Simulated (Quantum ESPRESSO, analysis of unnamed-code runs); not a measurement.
# Si (Fd-3m):O_Si (+2), modes by finite differences (Quantum ESPRESSO)

Aim: the highest vibrational modes at O_Si in Si (Fd-3m), charge +2, from forces under small displacements. Model: a cell of 64 host atoms with 1 Si taken out and 1 O put in.

Main program and level: Quantum ESPRESSO 7.5; Quantum ESPRESSO plane-wave DFT, PBE, GBRV 1.5 PBE potentials; relaxation and finite-displacement force constants of a defect supercell.

## Step 1: The structure

The cell holds 64 atoms: 63 Si and 1 O. Its edges and angles: a = 10.936 Å, b = 10.936 Å, c = 10.936 Å, α = 90.0°, β = 90.0°, γ = 90.0°. It derives from Si. Nearest the centre at fractional (0.500, 0.500, 0.500): O57 at 0.04 Å, Si16 at 2.35 Å, Si23 at 2.36 Å, Si38 at 2.38 Å, Si61 at 2.40 Å, Si59 at 3.84 Å, Si50 at 3.84 Å, Si27 at 3.85 Å. The cell carries charge +2.

The host's cell was relaxed beforehand at this level; the supercell's shortest repeat is 10.9 Å, and it is sampled at the zone centre.

## Step 2: Relaxation

Harmonic modes want a structure without forces; the start is slightly displaced and has no symmetry.

File pw.in:

```
&CONTROL
  calculation = 'relax'
  prefix = 'pwscf'
  outdir = './tmp'
  pseudo_dir = './pseudo'
  tprnfor = .true.
  disk_io = 'low'
  nstep = 90
  forc_conv_thr = 0.00047
  etot_conv_thr = 0.0001
/
&SYSTEM
  ibrav = 0
  nat = 64
  ntyp = 2
  ecutwfc = 45
  ecutrho = 360
  nbnd = 136
  occupations = 'smearing'
  smearing = 'fd'
  degauss = 0.00073499
  tot_charge = 2
  nosym = .true.
/
&ELECTRONS
  conv_thr = 6d-08
  electron_maxstep = 100
  mixing_beta = 0.5
/
&IONS
  ion_dynamics = 'bfgs'
/
ATOMIC_SPECIES
Si    28.0850 si_pbe_v1.uspp.F.UPF
O     15.9990 o_pbe_v1.2.uspp.F.UPF
CELL_PARAMETERS angstrom
  10.9364689377    0.0000000000    0.0000000000
   0.0000000000   10.9364689377    0.0000000000
   0.0000000000    0.0000000000   10.9364689377
ATOMIC_POSITIONS crystal
Si    -0.0010998954   -0.0018164350   -0.0003406423
Si     0.0005766650    0.2515581536    0.2501504687
Si     0.2492420122   -0.0010763717    0.2510269482
Si     0.2522421995    0.2503741182   -0.0016915816
Si     0.1236856838    0.1271945188    0.1252782650
Si     0.1226242768    0.3748852058    0.3734045683
Si     0.3741368950    0.1243306718    0.3740216494
Si     0.3757589906    0.3749134739    0.1241915609
Si     0.0005618420    0.0011381946    0.4977464984
Si    -0.0003521202    0.2486548482    0.7497625076
Si     0.2482314876    0.0000283781    0.7499480375
Si     0.2495825832    0.2485627082    0.4994566020
Si     0.1235031793    0.1231412528    0.6253083066
Si     0.1234784624    0.3766051288    0.8759828414
Si     0.3722598788    0.1253732405    0.8734889319
Si     0.3750453399    0.3750598438    0.6222727535
Si    -0.0003201525    0.4996491692    0.0013194394
Si    -0.0016204227    0.7510122672    0.2484926953
Si     0.2495456154    0.4988472424    0.2519870188
Si     0.2507793371    0.7533352618    0.0008804255
Si     0.1261589564    0.6261530452    0.1241679972
Si     0.1249039519    0.8768521365    0.3744561077
Si     0.3752589495    0.6249708908    0.3758355757
Si     0.3744995065    0.8747910269    0.1253324402
Si     0.0001413022    0.4988136398    0.5012286183
Si    -0.0017809421    0.7483526005    0.7482409883
Si     0.2513262584    0.4995054048    0.7486681674
Si     0.2484418809    0.7505776057    0.4985532250
Si     0.1232552711    0.6258421270    0.6233586461
Si     0.1245577574    0.8749907262    0.8743891968
Si     0.3749258070    0.6268362053    0.8742910498
Si     0.3732727874    0.8724807970    0.6247191514
Si     0.4995168591    0.0003635875   -0.0006367383
Si     0.4993435197    0.2490106737    0.2492871194
Si     0.7502197602   -0.0005216758    0.2501377618
Si     0.7526075883    0.2506571383   -0.0021616984
Si     0.6273776361    0.1254770420    0.1237087972
Si     0.6262440701    0.3750242157    0.3741561922
Si     0.8741311059    0.1236374508    0.3750659980
Si     0.8764659439    0.3745541722    0.1255771846
Si     0.5025725571   -0.0016658813    0.5003532068
Si     0.4995797040    0.2485471690    0.7485929912
Si     0.7499790355    0.0005950688    0.7492708938
Si     0.7500745998    0.2509905510    0.5004067509
Si     0.6261914314    0.1256328308    0.6256693280
Si     0.6275053343    0.3758547163    0.8751775772
Si     0.8759737290    0.1237393687    0.8745368183
Si     0.8760879483    0.3758651605    0.6271236677
Si     0.5000143644    0.4979943328    0.0026707618
Si     0.5014989657    0.7485478803    0.2518870218
Si     0.7500444423    0.4975120917    0.2494234603
Si     0.7493020089    0.7521819403   -0.0010863680
Si     0.6246521491    0.6246204065    0.1244802169
Si     0.6237462945    0.8753004904    0.3764768999
Si     0.8758558215    0.6237278813    0.3734229612
Si     0.8751631791    0.8740308844    0.1241356913
O      0.4976962017    0.5026752121    0.5012571962
Si     0.4986642297    0.7512456629    0.7518412988
Si     0.7467225893    0.4992470905    0.7494678723
Si     0.7508891185    0.7498334031    0.4996839501
Si     0.6249199403    0.6275419435    0.6279625382
Si     0.6242801702    0.8737296028    0.8786929924
Si     0.8736562235    0.6242135460    0.8750501737
Si     0.8756628002    0.8764113818    0.6255362479
K_POINTS gamma
```

Command:

```sh
$ OMP_NUM_THREADS=1 mpirun -n 4 pw.x -in pw.in > pw.out
```

The log of the run:

```text
[shortened: banners, details of potentials and solvers, and blank lines are left out]
     gamma-point specific algorithms are used
     bravais-lattice index     =            0
     lattice parameter (alat)  =      20.6669  a.u.
     unit-cell volume          =    8827.3017 (a.u.)^3
     number of atoms/cell      =           64
     number of atomic types    =            2
     number of electrons       =       256.00
     number of Kohn-Sham states=          136
     kinetic-energy cutoff     =      45.0000  Ry
     charge density cutoff     =     360.0000  Ry
     scf convergence threshold =      6.0E-08
     mixing beta               =       0.5000
     number of iterations used =            8  plain     mixing
     energy convergence thresh.=      1.0E-04
     force convergence thresh. =      4.7E-04
     Exchange-correlation= SLA  PW   PBE  PBE
                           (   1   4   3   4   0   0   0)
     nstep                     =           90
     crystal axes: (cart. coord. in units of alat)
               a(1) = (   1.000000   0.000000   0.000000 )
               a(2) = (   0.000000   1.000000   0.000000 )
               a(3) = (   0.000000   0.000000   1.000000 )
     PseudoPot. # 1 for Si read from file:
     si_pbe_v1.uspp.F.UPF
     Pseudo is Ultrasoft + core correction, Zval =  4.0
[...]
PseudoPot. # 2 for O  read from file:
     o_pbe_v1.2.uspp.F.UPF
     Pseudo is Ultrasoft + core correction, Zval =  6.0
[...]
atomic species   valence    mass     pseudopotential
     Si                4.00    28.08500     Si( 1.00)
     O                 6.00    15.99900     O ( 1.00)
     No symmetry found
     site n.     atom                  positions (alat units)
         1        Si     tau(   1) = (  -0.0010999  -0.0018164  -0.0003406  )
         2        Si     tau(   2) = (   0.0005767   0.2515582   0.2501505  )
         3        Si     tau(   3) = (   0.2492420  -0.0010764   0.2510269  )
         4        Si     tau(   4) = (   0.2522422   0.2503741  -0.0016916  )
[...]
number of k points=     1  Fermi-Dirac smearing, width (Ry)=  0.0007
                       cart. coord. in units 2pi/alat
        k(    1) = (   0.0000000   0.0000000   0.0000000), wk =   2.0000000
     Dense  grid:   509179 G-vectors     FFT dimensions: ( 125, 125, 125)
     Smooth grid:   180047 G-vectors     FFT dimensions: (  90,  90,  90)
     starting charge     257.9577, renormalised to     256.0000
     Self-consistent Calculation
     iteration #  1     ecut=    45.00 Ry     beta= 0.50
     total energy              =    -636.80848429 Ry
     estimated scf accuracy    <       2.57250036 Ry
     iteration #  2     ecut=    45.00 Ry     beta= 0.50
     total energy              =    -636.74952087 Ry
     estimated scf accuracy    <       1.75638800 Ry
     iteration #  3     ecut=    45.00 Ry     beta= 0.50
     total energy              =    -637.01292671 Ry
     estimated scf accuracy    <       0.65727548 Ry
[...]
estimated scf accuracy    <       0.00066345 Ry
     iteration #  9     ecut=    45.00 Ry     beta= 0.50
     total energy              =    -637.13201089 Ry
     estimated scf accuracy    <       0.00015890 Ry
     iteration # 10     ecut=    45.00 Ry     beta= 0.50
     total energy              =    -637.13204068 Ry
     estimated scf accuracy    <       0.00001153 Ry
[... 431 further cycles ...]
     iteration #  9     ecut=    45.00 Ry     beta= 0.50
     End of self-consistent calculation
          k = 0.0000 0.0000 0.0000 ( 22513 PWs)   bands (ev):
   -14.1950  -5.8403  -4.8967  -4.8507  -4.8345  -4.8301  -4.8036  -4.6244
    -4.3276  -3.9277  -3.9103  -3.9080  -3.9052  -3.9009  -3.8882  -3.8770
    -3.8625  -3.8562  -3.8262  -3.6971  -3.6762  -3.6317  -3.5716  -2.8060
    -2.8037  -1.8461  -1.8397  -1.8185  -1.7926  -1.7916  -1.7620  -1.7196
[...]
the Fermi energy is     5.8373 ev
!    total energy              =    -637.25283976 Ry
     estimated scf accuracy    <          4.9E-10 Ry
     smearing contrib. (-TS)   =      -0.00000615 Ry
     internal energy E=F+TS    =    -637.25283361 Ry
     The total energy is F=E-TS. E is the sum of the following terms:
     one-electron contribution =     122.10620063 Ry
     hartree contribution      =      54.60024032 Ry
     xc contribution           =    -276.60887554 Ry
     ewald contribution        =    -537.35039902 Ry
     convergence has been achieved in   9 iterations
     Forces acting on atoms (cartesian axes, Ry/au):
     atom    1 type  1   force =     0.00007274    0.00005710   -0.00006132
     atom    2 type  1   force =     0.00013038   -0.00001587   -0.00024725
     atom    3 type  1   force =     0.00030693    0.00010731    0.00033372
     atom    4 type  1   force =     0.00045106    0.00017672    0.00003430
[...]
Total force =     0.003063     Total SCF correction =     0.000042
     Energy error            =      2.3E-05 Ry
     Gradient error          =      7.2E-04 Ry/Bohr
     number of scf cycles    =  44
     number of bfgs steps    =  43
     energy             old  =    -637.2528164800 Ry
     energy             new  =    -637.2528397635 Ry
     CASE: energy            _new < energy            _old
     new trust radius        =       0.0055245806 bohr
     new conv_thr            =       0.0000000006 Ry
ATOMIC_POSITIONS (crystal)
Si               0.0004047877       -0.0001658917        0.0000132832
Si               0.0000331427        0.2470320805        0.2469194553
Si               0.2532977858       -0.0007583843        0.2495245672
Si               0.2532308244        0.2495368233       -0.0007058227
[...]
Self-consistent Calculation
     iteration #  1     ecut=    45.00 Ry     beta= 0.50
     total energy              =    -637.25285134 Ry
     estimated scf accuracy    <       0.00000705 Ry
     iteration #  2     ecut=    45.00 Ry     beta= 0.50
     total energy              =    -637.25285131 Ry
     estimated scf accuracy    <       0.00000472 Ry
     iteration #  3     ecut=    45.00 Ry     beta= 0.50
     total energy              =    -637.25285207 Ry
     estimated scf accuracy    <       0.00000431 Ry
[...]
estimated scf accuracy    <       0.00000004 Ry
     iteration #  7     ecut=    45.00 Ry     beta= 0.50
     total energy              =    -637.25285264 Ry
     estimated scf accuracy    <          9.3E-09 Ry
     iteration #  8     ecut=    45.00 Ry     beta= 0.50
     total energy              =    -637.25285264 Ry
     estimated scf accuracy    <          2.0E-09 Ry
     iteration #  9     ecut=    45.00 Ry     beta= 0.50
     End of self-consistent calculation
          k = 0.0000 0.0000 0.0000 ( 22513 PWs)   bands (ev):
   -14.1995  -5.8402  -4.8973  -4.8503  -4.8348  -4.8300  -4.8037  -4.6232
    -4.3296  -3.9274  -3.9098  -3.9079  -3.9050  -3.9012  -3.8888  -3.8767
    -3.8626  -3.8562  -3.8261  -3.6976  -3.6755  -3.6314  -3.5711  -2.8072
    -2.8038  -1.8459  -1.8397  -1.8183  -1.7924  -1.7916  -1.7615  -1.7188
[...]
the Fermi energy is     5.8377 ev
!    total energy              =    -637.25285264 Ry
     estimated scf accuracy    <          2.4E-10 Ry
     smearing contrib. (-TS)   =      -0.00000637 Ry
     internal energy E=F+TS    =    -637.25284627 Ry
     The total energy is F=E-TS. E is the sum of the following terms:
     one-electron contribution =     122.09201997 Ry
     hartree contribution      =      54.60678472 Ry
     xc contribution           =    -276.60857623 Ry
     ewald contribution        =    -537.34307473 Ry
     convergence has been achieved in   9 iterations
     Forces acting on atoms (cartesian axes, Ry/au):
     atom    1 type  1   force =    -0.00000707    0.00006074   -0.00007359
     atom    2 type  1   force =     0.00005023   -0.00010886   -0.00012626
     atom    3 type  1   force =     0.00009702    0.00016501    0.00022659
     atom    4 type  1   force =     0.00015774    0.00010663    0.00008565
[...]
Total force =     0.002205     Total SCF correction =     0.000029
     Energy error            =      1.3E-05 Ry
     Gradient error          =      4.2E-04 Ry/Bohr
     bfgs converged in  45 scf cycles and  44 bfgs steps
     (criteria: energy <  1.0E-04 Ry, force <  4.7E-04 Ry/Bohr)
     End of BFGS Geometry Optimization
     Final energy             =    -637.2528526428 Ry
Begin final coordinates
ATOMIC_POSITIONS (crystal)
Si               0.0004047877       -0.0001658917        0.0000132832
Si               0.0000331427        0.2470320805        0.2469194553
Si               0.2532977858       -0.0007583843        0.2495245672
Si               0.2532308244        0.2495368233       -0.0007058227
[...]
End final coordinates
   JOB DONE.
```

It took 42 min on 4 MPI ranks of Arm Neoverse V1, shared host; peak memory 3.6 GiB.

Step by step (22 of 45):

```tsv
step	energy less that of the first step (eV)
0	0.0000
2	-0.3736
4	-0.6842
6	-0.8110
8	-0.8596
10	-0.8739
13	-0.9192
15	-0.9839
17	-1.0695
19	-1.3191
21	-1.5088
23	-1.5514
25	-1.5845
27	-1.6030
29	-1.6183
31	-1.6287
34	-1.6359
36	-1.6393
38	-1.6411
40	-1.6422
42	-1.6432
44	-1.6437
```

The atoms that moved most (Å):

```tsv
atom	dx	dy	dz	length
O57	-1.018	-0.030	-0.023	1.018
Si23	-0.113	-0.204	0.190	0.301
Si16	-0.106	0.207	-0.184	0.296
Si42	0.014	0.168	-0.138	0.218
Si50	-0.008	-0.136	0.127	0.186
Si61	0.157	0.019	0.018	0.159
Si38	0.140	-0.047	-0.036	0.152
Si15	0.079	0.073	-0.064	0.125
```

From the first step to the last the energy fell by 1.644 eV, and the largest move was 1.02 Å (O57).

## Step 3: Displaced atoms

Forces at +u and −u give one row of force constants by a central difference; the threshold is tighter, since small differences of forces are read.

9 atoms, the light atom and those nearest to it (Si12, Si16, Si19, Si23, Si27, Si28, Si38, O57 and Si61) are moved by ±0.015 Å along x, y and z, one at a time: 54 runs. The first:

File pw.in:

```
&CONTROL
  calculation = 'scf'
  prefix = 'pwscf'
  outdir = './tmp'
  pseudo_dir = './pseudo'
  tprnfor = .true.
  disk_io = 'low'
/
&SYSTEM
  ibrav = 0
  nat = 64
  ntyp = 2
  ecutwfc = 45
  ecutrho = 360
  nbnd = 136
  occupations = 'smearing'
  smearing = 'fd'
  degauss = 0.00073499
  tot_charge = 2
  nosym = .true.
/
&ELECTRONS
  conv_thr = 1d-09
  electron_maxstep = 100
  mixing_beta = 0.5
  startingpot = 'file'
  startingwfc = 'file'
/
ATOMIC_SPECIES
Si    28.0850 si_pbe_v1.uspp.F.UPF
O     15.9990 o_pbe_v1.2.uspp.F.UPF
CELL_PARAMETERS angstrom
  10.9364689377    0.0000000000    0.0000000000
   0.0000000000   10.9364689377    0.0000000000
   0.0000000000    0.0000000000   10.9364689377
ATOMIC_POSITIONS crystal
Si     0.0004047877   -0.0001658917    0.0000132832
Si     0.0000331427    0.2470320805    0.2469194553
[... 13 atom lines left out ...]
Si     0.3653843219    0.3939458098    0.6054244827
[... 6 atom lines left out ...]
Si     0.3648853563    0.6062785708    0.3932045786
[... 14 atom lines left out ...]
Si     0.6390304813    0.3707256118    0.3709053442
[... 3 atom lines left out ...]
Si     0.5008276801    0.2639053312    0.7359389669
[... 14 atom lines left out ...]
O      0.4046431361    0.4999682678    0.4991112839
[... 3 atom lines left out ...]
Si     0.6392481987    0.6293219251    0.6296426622
[... 2 atom lines left out ...]
Si     0.8762024197    0.8767760554    0.6267873773
K_POINTS gamma
```

The log of the run:

```text
[shortened: banners, details of potentials and solvers, and blank lines are left out]
[banner, memory and clock lines left out]
     gamma-point specific algorithms are used
     bravais-lattice index     =            0
     lattice parameter (alat)  =      20.6669  a.u.
     unit-cell volume          =    8827.3017 (a.u.)^3
     number of atoms/cell      =           64
     number of atomic types    =            2
     number of electrons       =       256.00
     number of Kohn-Sham states=          136
     kinetic-energy cutoff     =      45.0000  Ry
     charge density cutoff     =     360.0000  Ry
     scf convergence threshold =      1.0E-09
     mixing beta               =       0.5000
     number of iterations used =            8  plain     mixing
     Exchange-correlation= SLA  PW   PBE  PBE
                           (   1   4   3   4   0   0   0)
     crystal axes: (cart. coord. in units of alat)
               a(1) = (   1.000000   0.000000   0.000000 )
[...]
The initial density is read from file :
     ./tmp/pwscf.save/charge-density
     Self-consistent Calculation
     iteration #  1     ecut=    45.00 Ry     beta= 0.50
     total energy              =    -637.25145110 Ry
     estimated scf accuracy    <       0.00340390 Ry
     iteration #  2     ecut=    45.00 Ry     beta= 0.50
[...]
total energy              =    -637.25275482 Ry
     estimated scf accuracy    <          4.1E-09 Ry
     iteration # 12     ecut=    45.00 Ry     beta= 0.50
[...]
k = 0.0000 0.0000 0.0000 ( 22513 PWs)   bands (ev):
   -14.1994  -5.8399  -4.8980  -4.8503  -4.8347  -4.8287  -4.8040  -4.6238
[...]
the Fermi energy is     5.8383 ev
!    total energy              =    -637.25275482 Ry
     estimated scf accuracy    <          9.8E-10 Ry
[...]
convergence has been achieved in  12 iterations
     Forces acting on atoms (cartesian axes, Ry/au):
     atom    1 type  1   force =     0.00002669   -0.00001821   -0.00003600
[...]
Total force =     0.008954     Total SCF correction =     0.000058
```

The job ended after 64 s (4 MPI ranks; peak memory 3.6 GiB).

Force on O57 when it is itself moved (eV/Å):

```tsv
move	Fx	Fy	Fz
−x	0.0622	0.0010	0.0047
+x	-0.0592	0.0016	0.0044
−y	0.0052	0.2528	-0.2186
+y	0.0057	-0.2502	0.2276
−z	0.0056	-0.2217	0.2558
+z	0.0053	0.2244	-0.2469
```

The 54 runs took 60 min together.

## Step 4: The modes

The force constants among the moved atoms are symmetrised, corrected on the diagonal by the sum over all atoms, weighted by the masses and diagonalised.

Frequencies (cm⁻¹): 130, 141, 160, 165, 174, 208, 225, 251, 276, 330, 334, 343, 350, 350, 353, 359, 360, 365, 365, 372, 377, 408, 412, 456, 462, 521, 823.

The highest, neighbours within 1.3 cm⁻¹ together:

```tsv
mode (cm⁻¹)	modes	mostly on	share
823	1	O57	0.78
521	1	2 Si atoms	0.88
462	1	6 Si atoms	1.00
456	1	6 Si atoms	1.00
412	1	6 Si atoms	0.98
408	1	6 Si atoms	1.00
377	1	2 Si atoms	1.00
372	1	2 Si atoms	0.95
```

With one mass changed (modes that lie mostly on that atom and can be followed):

```tsv
atom	new mass (u)	mode (cm⁻¹)	with the new mass (cm⁻¹)	old over new
O57	17.999	823	787	1.046
O57	17.999	141	136	1.041
```

## Step 5: Results

```
atoms displaced      : 9
highest modes        : 823, 521, 462, 456 cm⁻¹
highest mode lies on : O57, share 0.78
```

In words: The highest mode lies at 823 cm⁻¹, with a share of 0.78 on O57. In the relaxed cell the nearest neighbours of O57 are Si16 at 1.70 Å, Si23 at 1.70 Å and Si19 at 3.24 Å. A mass of 18.00 u on O57 moves the 823 cm⁻¹ mode to 787 cm⁻¹, a ratio of 1.046 against 1.061 for the atom alone on a fixed wall. The host's spectrum isn't part of this session; modes inside it are discrete here only because the other atoms are held. The runs told in this session's steps took 1.7 h of wall time together, on 4 MPI ranks. Limits: harmonic modes at zero temperature, one cell at the zone centre, and PBE's own bond lengths, which move frequencies by a few per cent; hydrogen in a bridge or a short hydrogen bond is strongly anharmonic, and modes on the outer displaced atoms depend on the cut.

[Logs are printed without paths, hosts, clocks, repeated set-up lines and the standing remarks that a program may print on its own settings, such as how far it seeks lower states.]

[Hosts, paths, dates, database ids (printed as entryN), source tags and the programs' standing remarks are cut or masked in the printed files.]
